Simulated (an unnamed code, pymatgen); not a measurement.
# From a powder pattern to the unit cell

A single-phase powder gives the lines below with Cu Kα (mean) X-rays, λ = 1.54184 Å. Its formula is LiZn4As3. Its calculated density is 4.96 g/cm³.

Calculated pattern (pymatgen): kinematic powder X-ray diffraction, neutral independent atoms without anomalous dispersion, Lorentz-polarisation factor of an unpolarised beam without monochromator, no thermal factor. Listed are lines of intensity 1 or more between 10° and 70°, the first 28.

2θ in degrees (relative intensity): 18.104 (24), 21.649 (5.7), 23.496 (35), 27.300 (1.1), 28.363 (35), 30.804 (1.1), 32.162 (13), 35.107 (3.9), 35.961 (12), 41.622 (100), 42.992 (5.0), 44.123 (45), 45.132 (5.9), 46.323 (1.3), 48.061 (7.5), 48.631 (5.9), 49.661 (1.2), 50.585 (8.5), 51.680 (7.5), 53.287 (12), 56.326 (10), 56.666 (7.9), 57.594 (1.8), 63.302 (3.1), 64.171 (14), 64.956 (1.9), 65.893 (1.6), 67.283 (2.5)

Find the lattice, the cell and the symmetry.

The lines index on tetragonal axes, where 1/d² = (h² + k²)/a² + l²/c². Least squares over the listed lines gives 1/a² = 0.059344 and 1/c² = 0.010412 Å⁻².

```
2θ (°)  1/d² obs  hkl  1/d² calc
18.104   0.04165  002    0.04165
21.649   0.05934  100    0.05934
23.496   0.06975  101    0.06976
27.300   0.09371  003    0.09371
28.363   0.10099  102    0.10099
30.804   0.11869  110    0.11869
32.162   0.12910  111    0.12910
35.107   0.15305  103    0.15305
35.961   0.16034  112    0.16034
41.622   0.21239  113    0.21240
42.992   0.22593  104    0.22594
44.123   0.23738  200    0.23738
45.132   0.24778  201    0.24779
46.323   0.26031  005    0.26030
48.061   0.27903  202    0.27903
48.631   0.28528  114    0.28528
49.661   0.29672  210    0.29672
50.585   0.30713  211    0.30713
```

(The table shows the first 18 lines; the rest index alike.) Cell: a = 4.1050 Å, c = 9.8001 Å; volume 165.1 Å³.

In the true structure no condition holds for general hkl: the lattice is primitive. The space group sets no further condition on zones or rows. Absences alone leave P4, P-4, P4/m, P422, P4mm, P-42m, P-4m2 and P4/mmm; intensities must choose among them.

Z = ρV/(1.6605 M) = 4.96 × 165.1/(1.6605 × 493.34) = 1.00, so Z = 1.

Structure used (LiZn₄As₃, P4/mmm (no. 123)):

| site | atom | x | y | z |
| --- | --- | --- | --- | --- |
| 1a | As | 0 | 0 | 0 |
| 2h | As | 1/2 | 1/2 | 0.6781 |
| 4i | Zn | 1/2 | 0 | 0.8281 |
| 1b | Li | 0 | 0 | 1/2 |

A made-up structure: cell and coordinates come from a PBE relaxation of a made-up starting structure.

Run times and hardware (LiZn4As3), all on 4 threads of AMD EPYC 7R13 (Zen 3), shared host:

| program | run | level | atoms | k-mesh | cutoff | wall time |
| --- | --- | --- | --- | --- | --- | --- |
| pymatgen | X-ray powder pattern | – | – | – | – | 1.3 s |
| unnamed code | cell relaxation | PBE | 8 | 7×7×3 | 420 eV | 21 s |

[Logs are printed without paths, hosts, clocks, repeated set-up lines and the standing remarks that a program may print on its own settings, such as how far it seeks lower states.]

[A formula made up here can match a known compound.]
